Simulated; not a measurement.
Records of electronic-structure calculations.

## Ba2SiGe (Ge on 50 % of the Si sites, one arrangement): unfolded bands

The cell holds 16 atoms: 8 Ba, 4 Si and 4 Ge. Cell: a = 6.478 Å, b = 8.430 Å, c = 10.516 Å, α = 66.4°, β = 104.1°, γ = 90.0°. It derives from BaSi and BaGe. How the cell was made: substitutional alloy; site: Si; solute: Ge; fraction 0.5; sites picked by the rule 'random', which a small cell need not show; lattice typed at the start.; then relaxed.

- method: DFT, PBE, plane-wave PAW, default files, scalar-relativistic
- program: unnamed code
- settings of one run: cutoff 420 eV, 6×4×4 k-mesh, Fermi-Dirac occupations, smearing width 0.05 eV, photon energies (21.2, 40.8, 1486.7, 2984.3, 5950) eV, gaussian fwhm 0.6 eV, lorentzian fwhm at zero 0.05 eV, lorentzian slope 0.05 eV per eV, sample temperature 300 K, light unpolarised, analyser angle 60 deg from the beam (unpolarised) or the polarisation (linear), emission gaussian fwhm 0.2 eV, DOS method Gaussian, spectral half width 0.1 eV, supercell matrix ([0, 1, 0], [0, 0, 2], [2, 1, 1]), primitive lattice ([2.52125, -5.96775, 0.0], [2.52125, 5.96775, 0.0], [0.0, 0.0, 4.215]) Å, paw
- cost: 3 runs, 2 min in all on 8 threads of AMD EPYC 7B13 (Zen 3), shared host (the runs of this entry)
- notes: The structure was built from a prototype and need not be the compound’s stable phase. The program’s warnings: gradients without spin orbit. Spin–orbit coupling is left out, which matters for the heavy atoms here.
- least gap of the main run, on its meshes and path: under 0.05 eV or none
- weight of the stored levels near the edges (6 eV each way at most) held by levels of under half a state: 6 %, in 8.9 levels a point
- strongest listed peak within 13 eV of the zero, at 1486.7 eV: 1.1 eV binding, mostly Ge 4p
- strongest listed peak within 13 eV of the zero, at 21.2 eV: 0.9 eV binding, led by Ba 5d*

In Ba2SiGe (Ge on 50 % of the Si sites, one arrangement), 87 % of the unfolded weight of the stored levels near the edges (6 eV each way at most) lies in levels of weight 0.8 or more, which follow one band of the small cell, and 6 % in levels under 0.5; close or degenerate levels can share a band's weight without a visible splitting, and the cell has no clear gap on its mesh. At 21.2 eV the valence spectrum has its highest listed peaks within 10.8 eV at 0.9 eV (mixed, Ba 5d* leading) and 2.0 eV (Ge 4p).

[Hosts, paths, dates, database ids (printed as entryN), source tags and the programs' standing remarks are cut or masked in the printed files.]

[Maps of the electrostatic potential energy from the program leave out the sawtooth potential of an applied field or a dipole correction, so their vacuum need not be flat; work functions include it.]
